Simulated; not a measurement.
**Phonons of CaAgAu in the AlB2 type**

Question: is the lattice of CaAgAu in the AlB2 type stable, and if so, what are its coupling constant and resistivity?

Calculated with an electronic-structure code; DFT PBE, scalar-relativistic, plane waves, PAW; PAW set soft_1.

The structure was built from a prototype and need not be the compound's stable phase.

### 1. The starting structure

Symmetry: P-6m2, No. 187, hexagonal system. The conventional cell has a = 4.401 Å, b = 4.401 Å, c = 4.621 Å, α = 90.00°, β = 90.00°, γ = 120.00°. Nearest to Ca lie 6 Ag at 3.43 Å and 6 Au at 3.43 Å. Nearest to Ag lie 3 Au at 2.54 Å and 6 Ca at 3.43 Å. Nearest to Au lie 3 Ag at 2.54 Å and 6 Ca at 3.43 Å. Farther neighbours are not listed.

### 2. Relaxing cell and atoms

Lattice constant and positions set the bands and the force constants, so the cell is relaxed first.

File input.yaml:

```yaml
crystal:
  lattice:
    - [4.40112, 0.0, 0.0]
    - [-2.20056, 3.81148, 0.0]
    - [0.0, 0.0, 4.62117]
  atoms:
    - { symbol: Ca, position: [0.0, 0.0, 0.0] }
    - { symbol: Ag, position: [0.33333333, 0.66666667, 0.5] }
    - { symbol: Au, position: [0.66666667, 0.33333333, 0.5] }
kpoints:
  mp_grid: { grid: [9, 9, 6] }
hamiltonian:
  xc: pbe
  pseudopotentials: { kind: paw, paw: { folder: soft_1 } }
scf:
  occupations: { method: gaussian, width: 0.1 }
output:
  forces: true
  stress: true
  eigenvalues: true
relax:
  adjacent_minimum: "off"
  f_tol: 0.005
  max_steps: 80
  cell: { stress_tol: 0.05 }
```

Command:

```console
$ dft run input.yaml --threads 4 --pin off --max-ram 12288MiB --backend cpu --events-out ev --progress --plain --runs-dir out
```

Numbers of over 12 decimals in the logs are rounded to 6 here.

Log:

```text
Engine: dft, x86_64-unknown-linux-gnu
Pseudopotentials: kind: paw
Pseudopotential: Ca, paw, valence charge 10, recommended cutoff 420 eV (normal), soft_1/Ca.paw
Pseudopotential: Ag, paw, valence charge 19, recommended cutoff 420 eV (normal), soft_1/Ag.paw
Pseudopotential: Au, paw, valence charge 19, recommended cutoff 420 eV (normal), soft_1/Au.paw
Functional definition: PBE
  parameter kappa = 0.804
  parameter beta = 0.066725
  exchange = pbe_x(kappa = kappa, mu = beta*pi^2/3)
  correlation = pbe_c(beta = beta)
Crystal: 3 atoms, lattice volume = 77.519 Å³
Basis set: ecut = 420 eV, 1545 PW (Γ), exchange–correlation on 60×60×64 points (8 copies of the dense FFT grid, shifted against one another)
Bands: 29, of which v1, the nominal top of the filled ones, is band 24 counted from 1 (23 counted from 0)
Symmetry: 12 space group operations
Space group: P-6m2 (ITA 187), of the structure as read, at distance tolerance 4.3e-5 Å
k-points: 48 of 486 (time reversal used)
Non-local potential: Ca, projectors of the file, l = 0: 3, l = 1: 2, l = 2: 2
Non-local potential: Ag, projectors of the file, l = 0: 3, l = 1: 2, l = 2: 2, l = 3: 1
Non-local potential: Au, projectors of the file, l = 0: 3, l = 1: 2, l = 2: 2, l = 3: 1
PAW form: soft (Blöchl's): semilocal exchange-correlation on the pseudo side does not see the compensation charge
PAW one-centre angular grid: Ca, 110 points (default); XC on 64 Gauss nodes
PAW one-centre angular grid: Ag, 590 points (default); XC on 64 Gauss nodes
PAW one-centre angular grid: Au, 590 points (default); XC on 64 Gauss nodes
Initial density: superposition of atomic densities (chi_scale 0.1, normalization cell, long waves kept (reshape's long-wave potential 0.00 eV rms))
Initial wavefunctions: pseudopotential atomic-orbital guess
Functional: x = pbe(κ = 0.804, μ = 0.219515), c = pbe(β = 0.066725)
SCF iter   1: F=—  HF=-22570.128997 eV  |F-HF|=—  |Δ(HF+E_count)|=         —  Δρ=2.94e-1  dr2=1.58e2  ethr=3.10e-3  ⟨swp⟩=7.9  Hψ=6909  notcnv=0
preconditioner: auto → Kerker (q_TF=auto, 2.519 Å⁻¹)  [metal: Δε(μ)=0.027 eV  Ē_g=3.649 eV  σ=0.100 eV  W_gap=0.15  n_scr=20 (ndim 8)  ℏωp=20.7 eV  f_vac=0.000  D(μ)=5.32/eV (n_scr^D=58)]
SCF iter   2: F=—  HF=-22562.385988 eV  |F-HF|=—  |Δ(HF+E_count)|=    7.74e0  Δρ=9.99e-2  dr2=1.39e1  ethr=3.10e-3  ⟨swp⟩=4.2  Hψ=3171  notcnv=0  defer=1
SCF iter   3: F=—  HF=-22560.451475 eV  |F-HF|=—  |Δ(HF+E_count)|=    1.93e0  Δρ=4.91e-2  dr2=3.91e0  ethr=3.10e-3  ⟨swp⟩=2.6  Hψ=2665  notcnv=0  defer=29
SCF iter   4: F=—  HF=-22559.735532 eV  |F-HF|=—  |Δ(HF+E_count)|=   7.16e-1  Δρ=1.68e-2  dr2=6.13e-1  ethr=3.10e-3  ⟨swp⟩=2.1  Hψ=2323  notcnv=0  defer=34
SCF iter   5: F=—  HF=-22559.615252 eV  |F-HF|=—  |Δ(HF+E_count)|=   1.20e-1  Δρ=7.41e-3  dr2=1.21e-1  ethr=1.28e-3  ⟨swp⟩=2.0  Hψ=1907  notcnv=0  defer=34
SCF iter   6: F=—  HF=-22559.593610 eV  |F-HF|=—  |Δ(HF+E_count)|=   2.16e-2  Δρ=3.83e-3  dr2=3.64e-2  ethr=2.52e-4  ⟨swp⟩=1.5  Hψ=1799  notcnv=0  defer=35
SCF iter   7: F=—  HF=-22559.586696 eV  |F-HF|=—  |Δ(HF+E_count)|=   6.91e-3  Δρ=2.46e-3  dr2=1.35e-2  ethr=7.57e-5  ⟨swp⟩=2.0  Hψ=1593  notcnv=0  defer=35
SCF iter   8: F=—  HF=-22559.583564 eV  |F-HF|=—  |Δ(HF+E_count)|=   3.13e-3  Δρ=1.15e-3  dr2=2.98e-3  ethr=2.81e-5  ⟨swp⟩=1.9  Hψ=1490  notcnv=0  defer=35
SCF iter   9: F=—  HF=-22559.582761 eV  |F-HF|=—  |Δ(HF+E_count)|=   8.03e-4  Δρ=4.50e-4  dr2=4.33e-4  ethr=6.21e-6  ⟨swp⟩=2.2  Hψ=1853  notcnv=0  defer=35
SCF iter  10: F=—  HF=-22559.582617 eV  |F-HF|=—  |Δ(HF+E_count)|=   1.44e-4  Δρ=6.71e-5  dr2=5.26e-6  ethr=9.03e-7  ⟨swp⟩=2.0  Hψ=2129  notcnv=0  defer=35
SCF iter  11: F=—  HF=-22559.582620 eV  |F-HF|=—  |Δ(HF+E_count)|=   2.91e-6  Δρ=1.60e-5  dr2=3.39e-7  ethr=1.09e-8  ⟨swp⟩=2.0  Hψ=1949  notcnv=0  defer=35
SCF iter  12: F=-22559.582620 eV  HF=-22559.582620 eV  |F-HF|=4.88e-9  |Δ(HF+E_count)|=   9.72e-8  Δρ=4.90e-6  dr2=3.57e-8  ethr=2.08e-10  ⟨swp⟩=8.8  Hψ=6600  notcnv=0
SCF 1 converged in 12 iterations: F = -22559.582620 eV  dr2 = 3.57e-8
  greatest PAW one-centre occupation: 1.001 electrons in one spin orbital (limit 2), on the Ag atom at site 1 (counted from 0), in its partial waves of l = 0
relax step   1: F+E_penalty+E_count = -22559.58261998 eV  Δ(F+E_penalty+E_count) = +0.000e0 eV  max|allowed force component| = 8.635e-17 eV/Å  Δτ_max = 0.0000 Å  P = +3.383 GPa  Ω = 77.519 Å³  (12 SCF iters, dr2 threshold 1.00e-7 eV, accepted)
Crystal: 3 atoms, lattice volume = 79.270 Å³
Basis set: ecut = 420 eV, 1557 PW (Γ), exchange–correlation on 60×60×64 points (8 copies of the dense FFT grid, shifted against one another)
Initial density: handed on by an earlier stage of this run
Initial wavefunctions: those handed on with the density
iter 1 solved again at ethr=4.46e-5 eV; its pass at ethr=3.10e-3 eV (dr2=2.14e-2 eV) is discarded
SCF iter   1: F=—  HF=-22559.927167 eV  |F-HF|=—  |Δ(HF+E_count)|=         —  Δρ=4.57e-3  dr2=2.15e-2  ethr=4.46e-5  ⟨swp⟩=1.0  Hψ=7658  notcnv=0
preconditioner: auto → Kerker (q_TF=auto, 2.509 Å⁻¹)  [metal: Δε(μ)=0.070 eV  Ē_g=10.246 eV  σ=0.100 eV  W_gap=0.37  n_scr=20 (ndim 8)  ℏωp=22.8 eV  f_vac=0.000  D(μ)=0.94/eV (n_scr^D=2)]
SCF iter   2: F=—  HF=-22559.923452 eV  |F-HF|=—  |Δ(HF+E_count)|=   3.72e-3  Δρ=2.38e-3  dr2=5.30e-3  ethr=4.46e-5  ⟨swp⟩=2.3  Hψ=1889  notcnv=0
SCF iter   3: F=—  HF=-22559.922473 eV  |F-HF|=—  |Δ(HF+E_count)|=   9.80e-4  Δρ=7.45e-4  dr2=7.36e-4  ethr=1.10e-5  ⟨swp⟩=2.4  Hψ=1813  notcnv=0
SCF iter   4: F=—  HF=-22559.922385 eV  |F-HF|=—  |Δ(HF+E_count)|=   8.81e-5  Δρ=2.96e-4  dr2=8.15e-5  ethr=1.53e-6  ⟨swp⟩=2.0  Hψ=1934  notcnv=0
SCF iter   5: F=—  HF=-22559.922392 eV  |F-HF|=—  |Δ(HF+E_count)|=   7.54e-6  Δρ=1.21e-4  dr2=2.05e-5  ethr=1.70e-7  ⟨swp⟩=2.0  Hψ=2303  notcnv=0
SCF iter   6: F=—  HF=-22559.922390 eV  |F-HF|=—  |Δ(HF+E_count)|=   1.77e-6  Δρ=3.94e-5  dr2=2.51e-6  ethr=4.28e-8  ⟨swp⟩=2.0  Hψ=1810  notcnv=0
SCF iter   7: F=-22559.922390 eV  HF=-22559.922390 eV  |F-HF|=1.84e-7  |Δ(HF+E_count)|=   4.82e-7  Δρ=1.39e-5  dr2=2.98e-7  ethr=6.25e-10  ⟨swp⟩=3.5  Hψ=5960  notcnv=0
SCF 2 converged in 7 iterations: F = -22559.922390 eV  dr2 = 2.98e-7
relax step   2: F+E_penalty+E_count = -22559.92238965 eV  Δ(F+E_penalty+E_count) = -3.398e-1 eV  max|allowed force component| = 1.110e-16 eV/Å  Δτ_max = 0.0000 Å  P = -0.591 GPa  Ω = 79.270 Å³  energy of the carried Pulay correction = -7.013e-4 eV  (7 SCF iters, dr2 threshold 3.00e-7 eV, accepted)
Crystal: 3 atoms, lattice volume = 77.011 Å³
Basis set: ecut = 420 eV, 1507 PW (Γ), exchange–correlation on 60×60×64 points (8 copies of the dense FFT grid, shifted against one another)
[...]
SCF iter   4: F=—  HF=-22560.076569 eV  |F-HF|=—  |Δ(HF+E_count)|=   1.34e-4  Δρ=1.47e-4  dr2=2.48e-5  ethr=1.44e-6  ⟨swp⟩=2.2  Hψ=2042  notcnv=0
SCF iter   5: F=—  HF=-22560.076582 eV  |F-HF|=—  |Δ(HF+E_count)|=   1.24e-5  Δρ=9.54e-5  dr2=7.40e-6  ethr=5.16e-8  ⟨swp⟩=2.0  Hψ=2036  notcnv=0
SCF iter   6: F=—  HF=-22560.076580 eV  |F-HF|=—  |Δ(HF+E_count)|=   1.16e-6  Δρ=3.10e-5  dr2=9.53e-7  ethr=1.54e-8  ⟨swp⟩=2.0  Hψ=2299  notcnv=0
SCF iter   7: F=-22560.076580 eV  HF=-22560.076580 eV  |F-HF|=1.97e-8  |Δ(HF+E_count)|=   1.32e-7  Δρ=6.43e-6  dr2=5.47e-8  ethr=6.25e-10  ⟨swp⟩=5.2  Hψ=5264  notcnv=0
SCF 3 converged in 7 iterations: F = -22560.076580 eV  dr2 = 5.47e-8
relax step   3: F+E_penalty+E_count = -22560.07658025 eV  Δ(F+E_penalty+E_count) = -1.542e-1 eV  max|allowed force component| = 5.860e-17 eV/Å  Δτ_max = 0.0000 Å  P = -0.749 GPa  Ω = 77.011 Å³  energy of the carried Pulay correction = -2.949e-4 eV  (7 SCF iters, dr2 threshold 3.00e-7 eV, accepted)
[...]
relax step   4: F+E_penalty+E_count = -22560.17322371 eV  Δ(F+E_penalty+E_count) = -9.664e-2 eV  max|allowed force component| = 1.388e-16 eV/Å  Δτ_max = 0.0000 Å  P = -0.302 GPa  Ω = 74.147 Å³  energy of the carried Pulay correction = +3.091e-4 eV  (7 SCF iters, dr2 threshold 3.00e-7 eV, accepted)
[...]
relax step   5: F+E_penalty+E_count = -22560.22047500 eV  Δ(F+E_penalty+E_count) = -4.725e-2 eV  max|allowed force component| = 1.943e-16 eV/Å  Δτ_max = 0.0000 Å  P = +0.371 GPa  Ω = 71.239 Å³  energy of the carried Pulay correction = +9.594e-4 eV  (7 SCF iters, dr2 threshold 3.00e-7 eV, accepted)
[...]
relax step   6: F+E_penalty+E_count = -22560.23716338 eV  Δ(F+E_penalty+E_count) = -1.669e-2 eV  max|allowed force component| = 7.710e-17 eV/Å  Δτ_max = 0.0000 Å  P = +0.597 GPa  Ω = 69.102 Å³  energy of the carried Pulay correction = +1.427e-3 eV  (7 SCF iters, dr2 threshold 3.00e-7 eV, accepted)
[...]
relax step   7: F+E_penalty+E_count = -22560.23800323 eV  Δ(F+E_penalty+E_count) = -8.399e-4 eV  max|allowed force component| = 1.573e-16 eV/Å  Δτ_max = 0.0000 Å  P = +0.175 GPa  Ω = 69.908 Å³  energy of the carried Pulay correction = +1.216e-3 eV  (6 SCF iters, dr2 threshold 3.00e-7 eV, accepted)
[...]
relax step   8: F+E_penalty+E_count = -22560.23842189 eV  Δ(F+E_penalty+E_count) = -4.187e-4 eV  max|allowed force component| = 6.168e-17 eV/Å  Δτ_max = 0.0000 Å  P = -0.007 GPa  Ω = 69.935 Å³  energy of the carried Pulay correction = +1.192e-3 eV  (5 SCF iters, dr2 threshold 2.57e-7 eV, accepted)
Basis set: ecut = 420 eV, 1325 PW (Γ), exchange–correlation on 64×64×48 points (8 copies of the dense FFT grid, shifted against one another)
Initial wavefunctions: pseudopotential atomic-orbital guess (no wavefunctions were taken with the density)
iter 1 solved again at ethr=1.07e-6 eV; its pass at ethr=3.10e-3 eV (dr2=5.14e-4 eV) is discarded
SCF iter   1: F=—  HF=-22560.232484 eV  |F-HF|=—  |Δ(HF+E_count)|=         —  Δρ=1.36e-3  dr2=4.01e-5  ethr=1.07e-6  ⟨swp⟩=2.9  Hψ=9670  notcnv=0
preconditioner: auto → Kerker (q_TF=auto, 2.562 Å⁻¹)  [metal: Δε(μ)=0.078 eV  Ē_g=10.403 eV  σ=0.100 eV  W_gap=0.38  n_scr=20 (ndim 8)  ℏωp=24.3 eV  f_vac=0.000  D(μ)=1.23/eV (n_scr^D=8)]
SCF iter   2: F=—  HF=-22560.237248 eV  |F-HF|=—  |Δ(HF+E_count)|=   4.76e-3  Δρ=6.93e-4  dr2=9.16e-6  ethr=8.36e-8  ⟨swp⟩=2.0  Hψ=2018  notcnv=0
SCF iter   3: F=—  HF=-22560.238762 eV  |F-HF|=—  |Δ(HF+E_count)|=   1.51e-3  Δρ=9.65e-5  dr2=5.06e-7  ethr=1.91e-8  ⟨swp⟩=2.0  Hψ=1997  notcnv=0
SCF iter   4: F=—  HF=-22560.238791 eV  |F-HF|=—  |Δ(HF+E_count)|=   2.89e-5  Δρ=1.23e-5  dr2=7.08e-8  ethr=1.05e-9  ⟨swp⟩=2.0  Hψ=2325  notcnv=0
SCF iter   5: F=—  HF=-22560.238791 eV  |F-HF|=—  |Δ(HF+E_count)|=   2.82e-7  Δρ=4.44e-6  dr2=2.63e-8  ethr=1.48e-10  ⟨swp⟩=2.5  Hψ=2146  notcnv=0
SCF iter   6: F=—  HF=-22560.238791 eV  |F-HF|=—  |Δ(HF+E_count)|=   7.89e-9  Δρ=2.30e-6  dr2=9.64e-9  ethr=5.47e-11  ⟨swp⟩=1.1  Hψ=1395  notcnv=0
SCF iter   7: F=—  HF=-22560.238791 eV  |F-HF|=—  |Δ(HF+E_count)|=  2.84e-10  Δρ=7.59e-7  dr2=9.11e-10  ethr=2.01e-11  ⟨swp⟩=2.0  Hψ=1604  notcnv=0
SCF iter   8: F=—  HF=-22560.238791 eV  |F-HF|=—  |Δ(HF+E_count)|=  6.55e-11  Δρ=1.54e-7  dr2=4.60e-11  ethr=1.90e-12  ⟨swp⟩=2.2  Hψ=1970  notcnv=0
SCF iter   9: F=-22560.238791 eV  HF=-22560.238791 eV  |F-HF|=7.28e-12  |Δ(HF+E_count)|=  7.28e-12  Δρ=4.70e-8  dr2=1.90e-12  ethr=1.00e-12  ⟨swp⟩=5.2  Hψ=5685  notcnv=0
SCF 9 converged in 9 iterations: F = -22560.238791 eV  dr2 = 1.90e-12
relax step   9: F+E_penalty+E_count = -22560.23879097 eV  Δ(F+E_penalty+E_count) = -3.691e-4 eV  max|allowed force component| = 8.943e-17 eV/Å  Δτ_max = 0.0000 Å  P = -0.020 GPa  Ω = 69.935 Å³  stress off target by 3.22e-2 GPa  SCF on the basis re-selected at this cell (its energy is not comparable with the rows above)  (9 SCF iters)
basis re-selected at this cell: Δ(F+E_penalty+E_count) = -3.691e-4 eV, ΔP = -0.013 GPa vs the last step (what re-selecting the basis moved, of the pressure what is left beyond the Pulay correction that the steps carried, after the strain that the cell walked since its last selection, with what the two solves' SCF thresholds leave and, on support functions, any second-order correction that the steps lacked; it is no measure of the basis error at this ecutwfc). The dense FFT grid was sized anew with the basis: this SCF ran on 32×32×24 points, the steps before it on 30×30×32, so part of this shift can come from that change (see relax.cell in the input reference). [rest of the remark cut]
SCF converged after 9 iterations
Free energy (F): -22560.238791 eV
Harris-Foulkes:  -22560.238791 eV  (|F-HF|=7.28e-12)
Internal energy: -22560.232579 eV  (E = F + TS)
E sigma→0 (E₀):  -22560.235685 eV
Entropy (-TS):   -0.006212 eV (-2.071 meV/atom)
Fermi energy:    12.197081 eV
--- Per-component energies (eV) ---
  E_band       = -800.266124
  E_kinetic    = 1299.996972
  E_local      = -5926.472839  (includes V_loc(G=0)·N_el)
  E_nonlocal   = 217.908537
  E_hartree    = 2599.970985
  E_xc         = -502.622718
  E_vxc        = -621.888005  (∫ρ·V_xc dr)
  E_paw        = -14552.296174  (= ΣΔE_a)
  E_vpaw       = -969.754646  (= ΣTr[D̂ρ^β])
  E_aug_tail   = 0.001939  (compensation charges beyond the density's cutoff)
  E_ewald      = -5696.719282
  E_smearing   = -0.006212  (= −TS)
  E_closure    = 0.000000  (closes the sum)
  Σ components = -22560.238791   (vs F -22560.238791, Δ=0.00e0)
--- Forces (eV/Å), atoms counted from 1 ---
  atom   1  Ca     0.00000000     0.00000000     0.00000000
  atom   2  Ag     0.00000000    -0.00000000     0.00000000
  atom   3  Au    -0.00000000     0.00000000     0.00000000
  max |Σ_I F_I| component: 6.48e-17 eV/Å
--- Stress (GPa, compression-positive) ---
       -0.013693       0.000000       0.000000
        0.000000      -0.013693       0.000000
        0.000000       0.000000      -0.032185
  P = ⅓ Tr σ = -0.0199 GPa (-0.199 kbar)
--- Band table (eV; the first three rows and the last of 48) ---
  k-point 0: bands = [... 20 lower, 8.1296, 8.7115, 8.7115, 13.3231, 13.3231, 13.9657, 16.0800, 16.4490, ... 1 higher]
  k-point 1: bands = [... 20 lower, 8.3628, 8.6387, 8.6387, 13.7921, 13.7921, 14.0764, 15.9277, 15.9277, ... 1 higher]
  k-point 2: bands = [... 20 lower, 8.5118, 8.5118, 8.8884, 12.3636, 14.9161, 14.9161, 15.3639, 15.3639, ... 1 higher]
  k-point 47: bands = [... 20 lower, 8.8126, 9.4887, 10.2839, 10.9673, 12.7317, 12.9135, 13.1586, 16.3189, ... 1 higher]
--- Relaxed structure (8 steps of the walk, 8 accepted, 1 SCFs on fresh bases) ---
  F+E_penalty+E_count = -22560.23879097 eV   max|allowed force component| = 8.943e-17 eV/Å   (the final SCF, on the basis selected at the relaxed cell)
  cell:  # Å, volume = 69.9347 Å³
    - [4.767922, 0, 0.0]
    - [-2.383961, 4.129142, 0.0]
    - [0.0, 0.0, 3.552252]
  atoms:
    - { symbol: Ca, position: [0, 0, 0.0] }
    - { symbol: Ag, position: [0.333333, 0.666667, 0.5] }
    - { symbol: Au, position: [0.666667, 0.333333, 0.5] }
```

It took 22 s on 4 threads of AMD EPYC 7B13 (Zen 3), shared host; peak memory 0.57 GiB.

Relaxation path:

```csv
step,energy less that of the first step (eV),largest force component (eV/Å),pressure (GPa),volume (Å³)
1,0.0000,0.0000,3.38,77.52
2,-0.3398,0.0000,-0.59,79.27
3,-0.4940,0.0000,-0.75,77.01
4,-0.5906,0.0000,-0.30,74.15
5,-0.6379,0.0000,0.37,71.24
6,-0.6545,0.0000,0.60,69.10
7,-0.6554,0.0000,0.17,69.91
8,-0.6558,0.0000,-0.01,69.93
9*,-0.6562,0.0000,-0.02,69.93
```

Relaxation steps marked * repeat the geometry before them on a plane-wave basis chosen anew for their cell, so energy and pressure can jump there.

Forces are held to the 12 operations that the run works with; a distortion that breaks them can't arise in this run.

```csv
cell as run,before,after,change
a (Å),4.401,4.768,+8.3 %
b (Å),4.401,4.768,+8.3 %
c (Å),4.621,3.552,-23.1 %
volume (Å³/atom),25.84,23.31,-9.8 %
```

The relaxed structure:

```xyz
3
Lattice="4.7679 0.0000 0.0000 -2.3840 4.1291 0.0000 0.0000 0.0000 3.5523" Properties=species:S:1:pos:R:3 pbc="T T T"
Ca    0.0000    0.0000    0.0000
Ag    0.0000    2.7528    1.7761
Au    2.3840    1.3764    1.7761
```

Numbers from this step:

| Quantity | Value |
| --- | --- |
| pressure | -0.01986 GPa |
| volume per atom | 23.31 Å³/atom |
| metallic on mesh | yes |
| gap on the k-mesh | 0 eV |

The largest force is now zero by symmetry and the largest stress component 0.032 GPa.

### 3. Relaxation

The relaxation is repeated from the new cell as a check.

input.yaml, the sections that differ from step 2:

```yaml
crystal:
  lattice:
    - [4.7679222564, 0.0, 0.0]
    - [-2.3839611282, 4.1291417973, 0.0]
    - [0.0, 0.0, 3.5522518988]
  atoms:
    - { symbol: Ca, position: [0.0, 0.0, 0.0] }
    - { symbol: Ag, position: [0.3333333333, 0.6666666667, 0.5] }
    - { symbol: Au, position: [0.6666666667, 0.3333333333, 0.5] }
kpoints:
  mp_grid: { grid: [9, 9, 8] }
# hamiltonian, scf, output, relax: as in step 2
```

Log:

```text
[the first part of the log is left out]
  E_vxc        = -621.776681  (∫ρ·V_xc dr)
  E_paw        = -14552.270971  (= ΣΔE_a)
  E_vpaw       = -969.709177  (= ΣTr[D̂ρ^β])
  E_aug_tail   = 0.001938  (compensation charges beyond the density's cutoff)
  E_ewald      = -5652.630682
  E_smearing   = -0.004763  (= −TS)
  E_closure    = 0.000000  (closes the sum)
  Σ components = -22560.244695   (vs F -22560.244695, Δ=0.00e0)
[...]
--- Stress (GPa, compression-positive) ---
        0.021502       0.000000       0.000000
        0.000000       0.021502      -0.000000
        0.000000      -0.000000      -0.001936
  P = ⅓ Tr σ = 0.0137 GPa (0.137 kbar)
--- Band table (eV; the first three rows and the last of 60) ---
[...]
--- Relaxed structure (4 steps of the walk, 4 accepted, 1 SCFs on fresh bases) ---
[...]
cell:  # Å, volume = 70.8850 Å³
    - [4.733065, -1.934980393789483e-18, -1.875824713827946e-18]
    - [-2.366532, 4.098954, 9.379123569139707e-19]
    - [-1.3975483540186403e-18, 0, 3.653750]
  atoms:
    - { symbol: Ca, position: [0, 0, 0] }
    - { symbol: Ag, position: [0.333333, 0.666667, 0.500000] }
    - { symbol: Au, position: [0.666667, 0.333333, 0.500000] }
```

Run time: 13 s. Hardware: 4 threads; peak memory 0.57 GiB.

Relaxation path:

```csv
step,energy less that of the first step (eV),largest force component (eV/Å),pressure (GPa),volume (Å³)
1,0.0000,0.0000,0.00,69.93
2,-0.0071,0.0000,0.18,70.35
3,-0.0081,0.0000,-0.10,71.08
4,-0.0082,0.0000,0.01,70.88
5,-0.0083,0.0000,0.01,70.88
```

The log counts 1 steps on a newly chosen plane-wave basis, not all of them marked here; energy and pressure can jump at such steps.

```csv
"conventional cell, symmetrised",before,after,change
a (Å),4.768,4.733,-0.7 %
b (Å),4.768,4.733,-0.7 %
c (Å),3.552,3.654,+2.9 %
volume (Å³/atom),23.31,23.63,+1.4 %
```

Final coordinates:

```xyz
3
Lattice="4.7331 0.0000 0.0000 -2.3665 4.0990 0.0000 0.0000 0.0000 3.6537" Properties=species:S:1:pos:R:3 pbc="T T T"
Ca    0.0000    0.0000    0.0000
Ag    0.0000    2.7326    1.8269
Au    2.3665    1.3663    1.8269
```

Numbers from this step:

```
pressure        : 0.01369 GPa
volume per atom : 23.63 Å³/atom
```

The largest force is now zero by symmetry and the largest stress component 0.022 GPa.

(Continued in part 2 of 3.)

[Logs are printed without paths, hosts, clocks, repeated set-up lines and the standing remarks that a program may print on its own settings, such as how far it seeks lower states.]

[Hosts, paths, dates, database ids (printed as entryN), source tags and the programs' standing remarks are cut or masked in the printed files.]
